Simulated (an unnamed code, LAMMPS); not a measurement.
# InP with crystalline order left by the classical run (68 atoms) in motion, part 2 of 3

How do the atoms of InP with crystalline order left by the classical run (68 atoms) move, and what local order do they keep?

unnamed code; Kohn-Sham DFT, PBE, PAW (set soft_2), plane waves.

The cell: 34 In and 34 P. The quench rate of 20 K/ps far exceeds what a furnace or splat quench reaches. The starting topology of bonds comes from the classical model. The Brillouin zone is sampled at Γ only, in a cell whose shortest periodic width is 12 Å.

So far. Step 3 (Single point at the start): Neighbours are counted within 2.98 Å (In-P).

## Step 4: Dynamics started at 300 K

A Langevin thermostat couples each atom to a heat bath, at the price of damped dynamics. The time step is 2.0 fs.

input.yaml reads:

```yaml
crystal:
  lattice:
    - [12.2062, 0.0, 0.0]
    - [0.0, 12.2062, 0.0]
    - [0.0, 0.0, 12.2062]
  atoms:
    [... the 68 atom lines of step 3 ...]
kpoints:
  mp_grid: { grid: [1, 1, 1] }
hamiltonian:
  xc: pbe
scf:
  occupations: { method: fermi_dirac, width: 0.05 }
output:
  forces: true
  stress: true
md:
  timestep: 2.0
  n_steps: 106
  ensemble: nvt_langevin
  temperature: 300
  initial_velocities: maxwell_boltzmann
  seed: 5490
```

Launch:

```bash
> dft run input.yaml --threads 4 --pin off --max-ram 8192MiB --backend cpu --events-out ev --progress --plain --runs-dir out
```

Numbers of over 12 decimals in the logs are rounded to 6 here.

Log:

```text
Warning: md: disabling space-group detection — thermal motion breaks the input geometry's symmetry, so no spatial operation reduces the k-mesh or symmetrises the density; time reversal is kept, so that k and −k are solved as one point where they differ and the mesh holds both, and exact exchange and, on two spinor components, a DFT+U term hold to it where the run has them: [...]
Warning: output.stress: scf.convergence.dr2_threshold = 6.8e-8 eV (the default of an md: trajectory) is looser than the 6.8e-9 eV advised for a printed stress (1e-10 eV for each atom of the cell: 68). What an SCF threshold leaves in a stress goes as its square root, and in the free energy as the threshold itself, and one threshold admits the most on a small cell: [...]
[...]
Crystal: 68 atoms, lattice volume = 1818.618 Å³
Basis set: ecut = 420 eV, 35585 PW (Γ), exchange–correlation on 180×180×180 points (8 copies of the dense FFT grid, shifted against one another)
Bands: 374, of which v1, the nominal top of the filled ones, is band 306 counted from 1 (305 counted from 0)
Symmetry: 1 space group operations
k-points: 1
[...]
SCF iter   1: F=—  HF=-216005.915113 eV  |F-HF|=—  |Δ(HF+E_count)|=         —  Δρ=3.52e-3  dr2=6.61e-1  ethr=1.77e-3  ⟨swp⟩=7.0  Hψ=1643  notcnv=0  defer=41
[...]
SCF iter  12: F=-216005.800779 eV  HF=-216005.800779 eV  |F-HF|=1.38e-8  |Δ(HF+E_count)|=   7.42e-9  Δρ=6.14e-7  dr2=1.89e-8  ethr=1.11e-11  ⟨swp⟩=4.0  Hψ=1066  notcnv=0
SCF 1 converged in 12 iterations: F = -216005.800779 eV  dr2 = 1.89e-8
[...]
md step     0: t =     0.00 fs  T =   295.6 K  F+E_penalty+E_count = -216005.80077872 eV  E_kin = 2.598126 eV  P_inst = -0.3636 GPa  (12 SCF iters)
[...]
md step     1: t =     2.00 fs  T =   302.8 K  F+E_penalty+E_count = -216005.79833003 eV  E_kin = 2.661605 eV  P_inst = -0.3559 GPa  (9 SCF iters)
[...]
md step     2: t =     4.00 fs  T =   301.0 K  F+E_penalty+E_count = -216005.79433248 eV  E_kin = 2.645670 eV  P_inst = -0.3536 GPa  (8 SCF iters)
md step     3: t =     6.00 fs  T =   300.1 K  F+E_penalty+E_count = -216005.79057642 eV  E_kin = 2.637649 eV  P_inst = -0.3530 GPa  (8 SCF iters)
md step     4: t =     8.00 fs  T =   304.8 K  F+E_penalty+E_count = -216005.78231215 eV  E_kin = 2.679255 eV  P_inst = -0.3511 GPa  (8 SCF iters)
md step     5: t =    10.00 fs  T =   297.5 K  F+E_penalty+E_count = -216005.76665594 eV  E_kin = 2.614871 eV  P_inst = -0.3545 GPa  (5 SCF iters)
md step     6: t =    12.00 fs  T =   283.8 K  F+E_penalty+E_count = -216005.74698428 eV  E_kin = 2.494891 eV  P_inst = -0.3583 GPa  (6 SCF iters)
md step     7: t =    14.00 fs  T =   276.2 K  F+E_penalty+E_count = -216005.72700236 eV  E_kin = 2.427877 eV  P_inst = -0.3573 GPa  (6 SCF iters)
md step     8: t =    16.00 fs  T =   267.7 K  F+E_penalty+E_count = -216005.71009342 eV  E_kin = 2.353147 eV  P_inst = -0.3584 GPa  (6 SCF iters)
md step     9: t =    18.00 fs  T =   271.6 K  F+E_penalty+E_count = -216005.69998253 eV  E_kin = 2.387675 eV  P_inst = -0.3564 GPa  (6 SCF iters)
md step    10: t =    20.00 fs  T =   264.5 K  F+E_penalty+E_count = -216005.69690414 eV  E_kin = 2.324535 eV  P_inst = -0.3605 GPa  (8 SCF iters)
md step    11: t =    22.00 fs  T =   265.6 K  F+E_penalty+E_count = -216005.69899739 eV  E_kin = 2.334279 eV  P_inst = -0.3636 GPa  (6 SCF iters)
md step    12: t =    24.00 fs  T =   278.4 K  F+E_penalty+E_count = -216005.70225465 eV  E_kin = 2.447400 eV  P_inst = -0.3649 GPa  (6 SCF iters)
md step    13: t =    26.00 fs  T =   283.1 K  F+E_penalty+E_count = -216005.71051050 eV  E_kin = 2.487954 eV  P_inst = -0.3729 GPa  (6 SCF iters)
md step    14: t =    28.00 fs  T =   273.7 K  F+E_penalty+E_count = -216005.72957172 eV  E_kin = 2.405585 eV  P_inst = -0.3899 GPa  (6 SCF iters)
md step    15: t =    30.00 fs  T =   278.3 K  F+E_penalty+E_count = -216005.76271643 eV  E_kin = 2.445950 eV  P_inst = -0.4018 GPa  (6 SCF iters)
md step    16: t =    32.00 fs  T =   292.0 K  F+E_penalty+E_count = -216005.80581343 eV  E_kin = 2.566385 eV  P_inst = -0.4134 GPa  (6 SCF iters)
md step    17: t =    34.00 fs  T =   304.0 K  F+E_penalty+E_count = -216005.85519432 eV  E_kin = 2.671928 eV  P_inst = -0.4299 GPa  (6 SCF iters)
md step    18: t =    36.00 fs  T =   318.5 K  F+E_penalty+E_count = -216005.91422731 eV  E_kin = 2.799077 eV  P_inst = -0.4490 GPa  (6 SCF iters)
md step    19: t =    38.00 fs  T =   310.9 K  F+E_penalty+E_count = -216005.98286799 eV  E_kin = 2.732435 eV  P_inst = -0.4848 GPa  (6 SCF iters)
md step    20: t =    40.00 fs  T =   310.6 K  F+E_penalty+E_count = -216006.06055437 eV  E_kin = 2.729983 eV  P_inst = -0.5205 GPa  (8 SCF iters)
md step    21: t =    42.00 fs  T =   319.2 K  F+E_penalty+E_count = -216006.14453105 eV  E_kin = 2.805632 eV  P_inst = -0.5544 GPa  (6 SCF iters)
md step    22: t =    44.00 fs  T =   319.4 K  F+E_penalty+E_count = -216006.23194491 eV  E_kin = 2.807764 eV  P_inst = -0.5961 GPa  (6 SCF iters)
[...]
md step    23: t =    46.00 fs  T =   329.8 K  F+E_penalty+E_count = -216006.32028407 eV  E_kin = 2.898938 eV  P_inst = -0.6365 GPa  (5 SCF iters)
[...]
md step    99: t =   198.00 fs  T =   408.4 K  F+E_penalty+E_count = -216008.24567784 eV  E_kin = 3.589755 eV  P_inst = -0.9692 GPa  (6 SCF iters)
md step   100: t =   200.00 fs  T =   395.7 K  F+E_penalty+E_count = -216008.24328438 eV  E_kin = 3.478305 eV  P_inst = -0.9245 GPa  (8 SCF iters)
md step   101: t =   202.00 fs  T =   399.7 K  F+E_penalty+E_count = -216008.24334209 eV  E_kin = 3.513501 eV  P_inst = -0.8719 GPa  (5 SCF iters)
md step   102: t =   204.00 fs  T =   399.5 K  F+E_penalty+E_count = -216008.24418838 eV  E_kin = 3.511784 eV  P_inst = -0.8228 GPa  (5 SCF iters)
md step   103: t =   206.00 fs  T =   390.2 K  F+E_penalty+E_count = -216008.23635211 eV  E_kin = 3.429471 eV  P_inst = -0.7799 GPa  (5 SCF iters)
md step   104: t =   208.00 fs  T =   393.1 K  F+E_penalty+E_count = -216008.22365450 eV  E_kin = 3.455167 eV  P_inst = -0.7346 GPa  (5 SCF iters)
md step   105: t =   210.00 fs  T =   365.2 K  F+E_penalty+E_count = -216008.21322518 eV  E_kin = 3.209770 eV  P_inst = -0.7113 GPa  (5 SCF iters)
[...]
md step   106: t =   212.00 fs  T =   360.8 K  F+E_penalty+E_count = -216008.20577681 eV  E_kin = 3.171699 eV  P_inst = -0.6814 GPa  (8 SCF iters)
SCF converged after 8 iterations
Free energy (F): -216008.205777 eV
[...]
Internal energy: -216008.036032 eV  (E = F + TS)
E sigma→0 (E₀):  -216008.120904 eV
Entropy (-TS):   -0.169745 eV (-2.496 meV/atom)
Fermi energy:    6.407135 eV
[...]
--- Forces (eV/Å), atoms counted from 1 ---
  atom   1  In     0.11895540    -0.14440968     0.09427507
  atom   2  In     0.18858614    -0.00060763    -0.21363769
  atom   3  In     0.30250619    -0.24401716     0.22322892
  atom   4  In     0.53449560     0.10130647    -0.16672258
  atom   5  In    -0.91781524    -0.31695626    -0.38580740
  atom   6  In     0.28717442     0.33904810     0.24896541
  atom   7  In    -0.32670960     0.22995436    -0.38222779
  atom   8  In    -0.10066266     0.39640044     0.14576250
  atom   9  In     0.71072967    -0.09869901     0.81514378
  atom  10  In     0.03438846     0.20355077     0.52844887
  atom  11  In    -0.31373315    -0.32660232     0.56361200
  atom  12  In    -0.41035481    -0.22838267    -0.03832182
  atom  13  In     0.21524899     0.43045561    -0.19768445
  atom  14  In    -0.20119595    -0.04611060     0.29106480
[...]
atom  67  P      0.12499379    -0.05588596    -0.01493730
  atom  68  P     -0.17652143    -0.45517769    -0.36859932
  max |Σ_I F_I| component: 5.62e-5 eV/Å
--- Stress (GPa, compression-positive) ---
       -0.564066      -0.026283       0.229044
       -0.026283      -0.935219      -0.110417
        0.229044      -0.110417      -1.103881
  P = ⅓ Tr σ = -0.8677 GPa (-8.677 kbar)
--- MD trajectory: 106 steps, t = 0.0 → 212.0 fs ---
  final state: T = 360.8 K   F+E_penalty+E_count = -216008.20577681 eV   E_kin = 3.171699 eV
```

Wall time 22 min (4 threads of Arm Neoverse V2, shared host); peak memory 2.4 GiB; 84 min of CPU time.

The program notes that the SCF threshold is loose for the stress and it switched symmetry off.

The trajectory, sampled:

| time (fs) | T (K) | potential (meV/atom) |
| --- | --- | --- |
| 0.0 | 296 | 0.0 |
| 14.0 | 276 | 1.1 |
| 28.0 | 274 | 1.0 |
| 42.0 | 319 | -5.1 |
| 56.0 | 370 | -13.1 |
| 70.0 | 434 | -16.7 |
| 84.0 | 409 | -16.9 |
| 98.0 | 368 | -15.9 |
| 114.0 | 352 | -18.0 |
| 128.0 | 370 | -21.5 |
| 142.0 | 347 | -22.4 |
| 156.0 | 357 | -22.5 |
| 170.0 | 359 | -26.2 |
| 184.0 | 403 | -32.9 |
| 198.0 | 408 | -36.0 |
| 212.0 | 361 | -35.4 |

Mean square displacement from the first frame to the last: In 0.091 Å², P 0.25 Å².

Mean square displacement against time lag:

| time lag (fs) | In (Å²) | P (Å²) |
| --- | --- | --- |
| 2.0 | 3.0e-5 | 1.2e-4 |
| 6.0 | 2.7e-4 | 0.00109 |
| 10.0 | 7.3e-4 | 0.00299 |
| 14.0 | 0.00142 | 0.00574 |
| 22.0 | 0.00340 | 0.0135 |
| 28.0 | 0.00538 | 0.0210 |
| 32.0 | 0.00691 | 0.0266 |
| 36.0 | 0.00860 | 0.0326 |
| 40.0 | 0.0104 | 0.0388 |
| 44.0 | 0.0124 | 0.0452 |
| 48.0 | 0.0145 | 0.0517 |
| 58.0 | 0.0201 | 0.0680 |
| 62.0 | 0.0225 | 0.0744 |
| 66.0 | 0.0250 | 0.0806 |
| 70.0 | 0.0276 | 0.0866 |
| 74.0 | 0.0302 | 0.0924 |
| 80.0 | 0.0341 | 0.101 |
| 84.0 | 0.0368 | 0.106 |
| 92.0 | 0.0421 | 0.116 |
| 96.0 | 0.0448 | 0.120 |
| 100.0 | 0.0475 | 0.125 |
| 106.0 | 0.0514 | 0.132 |

Over the second half of 212 fs the temperature averages 373 K with swings of 26 K r.m.s. From first frame to last P has the largest mean square displacement, 0.25 Å² at the end; the farthest move is 0.92 Å. The mean temperature of 373 K lies well off the 300 K of the input, so the thermostat hasn't yet brought the run to equilibrium. The run spans 0.21 ps, too short for its means to be equilibrium values.

## Step 5: Distances and neighbours late in the run

The g(r) is a mean over the second half; what follows it is taken at the last frame.

Density 4.53 g/cm³, 26.74 Å³ an atom.

Mean of 15 frames. g(r), total and by pair (bins of 0.2 Å):

| r (Å) | total | In-In | In-P | P-P |
| --- | --- | --- | --- | --- |
| 2.40 | 0.32 | 0.00 | 0.64 | 0.00 |
| 2.60 | 2.81 | 0.00 | 5.63 | 0.00 |
| 2.80 | 1.88 | 0.00 | 3.76 | 0.00 |
| 3.00 | 0.71 | 0.00 | 1.42 | 0.00 |
| 3.20 | 0.51 | 0.00 | 1.01 | 0.02 |
| 3.40 | 0.53 | 0.07 | 0.93 | 0.18 |
| 3.60 | 0.78 | 0.62 | 0.82 | 0.88 |
| 3.80 | 1.41 | 2.74 | 0.33 | 2.25 |
| 4.00 | 1.81 | 3.36 | 0.15 | 3.58 |
| 4.20 | 2.02 | 4.21 | 0.28 | 3.33 |
| 4.40 | 1.22 | 2.00 | 0.37 | 2.13 |
| 4.60 | 0.80 | 0.71 | 0.62 | 1.25 |
| 4.80 | 0.63 | 0.17 | 0.98 | 0.39 |
| 5.00 | 0.71 | 0.22 | 1.10 | 0.42 |
| 5.20 | 0.72 | 0.18 | 1.16 | 0.41 |
| 5.40 | 0.65 | 0.60 | 0.82 | 0.37 |
| 5.60 | 0.58 | 0.49 | 0.78 | 0.29 |
| 5.80 | 0.63 | 0.72 | 0.71 | 0.39 |
| 6.00 | 1.01 | 0.79 | 1.33 | 0.60 |

Bonds by pair of elements; cutoffs follow the first minimum of g(r), held within bounds set by covalent radii, and pairs that aren't listed don't count as bonded:

| pair A-B | cutoff (Å) | bonds | mean length (Å) | spread (Å) | shortest (Å) | B about A | A about B |
| --- | --- | --- | --- | --- | --- | --- | --- |
| In-P | 3.31 | 145 | 2.74 | 0.205 | 2.43 | 4.26 | 4.26 |

The cutoff for In-P falls short of the minimum of g(r), so counts run low and odd coordinations can be artefacts.

How many atoms have how many bonded neighbours:

| element | mean | 3 | 4 | 5 | 6 |
| --- | --- | --- | --- | --- | --- |
| In | 4.26 | 4 | 20 | 7 | 3 |
| P | 4.26 | 5 | 16 | 12 | 1 |

Bond angles (no mean is given where the spread exceeds 20°):

| angle | count | mean (°) | spread (°) |
| --- | --- | --- | --- |
| P-In-P | 247 | - | - |
| In-P-In | 246 | - | - |

Bond length by coordination (bonds to H left out):

| element | coordination | atoms | mean bond length (Å) |
| --- | --- | --- | --- |
| In | 3 | 4 | 2.54 |
| In | 4 | 20 | 2.71 |
| In | 5 | 7 | 2.81 |
| In | 6 | 3 | 2.83 |
| P | 3 | 5 | 2.59 |
| P | 4 | 16 | 2.69 |
| P | 5 | 12 | 2.80 |
| P | 6 | 1 | 2.91 |

Rings of the network by King's shortest-path rule, up to 12 atoms, one path for each pair of neighbours; H, halogens, alkali and alkaline-earth atoms are left out, and the last column divides by all other atoms, bonded or not:

| ring size (atoms) | rings | per network atom |
| --- | --- | --- |
| 4 | 39 | 0.574 |
| 6 | 139 | 2.04 |
| 8 | 26 | 0.382 |

For some of the pairs, g(r) has its first main peak near 4.1 Å (In-In), 2.6 Å (In-P) and 4.0 Å (P-P). Bonds at P atoms with 3 neighbours average 2.59 Å, against 2.80 Å at those with 5. Rings of 6 atoms are the most common (68 % of those counted); sizes run from 4 to 8.

[end of part 2 of 3]

[Logs are printed without paths, hosts, clocks, repeated set-up lines and the standing remarks that a program may print on its own settings, such as how far it seeks lower states.]

[Hosts, paths, dates, database ids (printed as entryN), source tags and the programs' standing remarks are cut or masked in the printed files.]
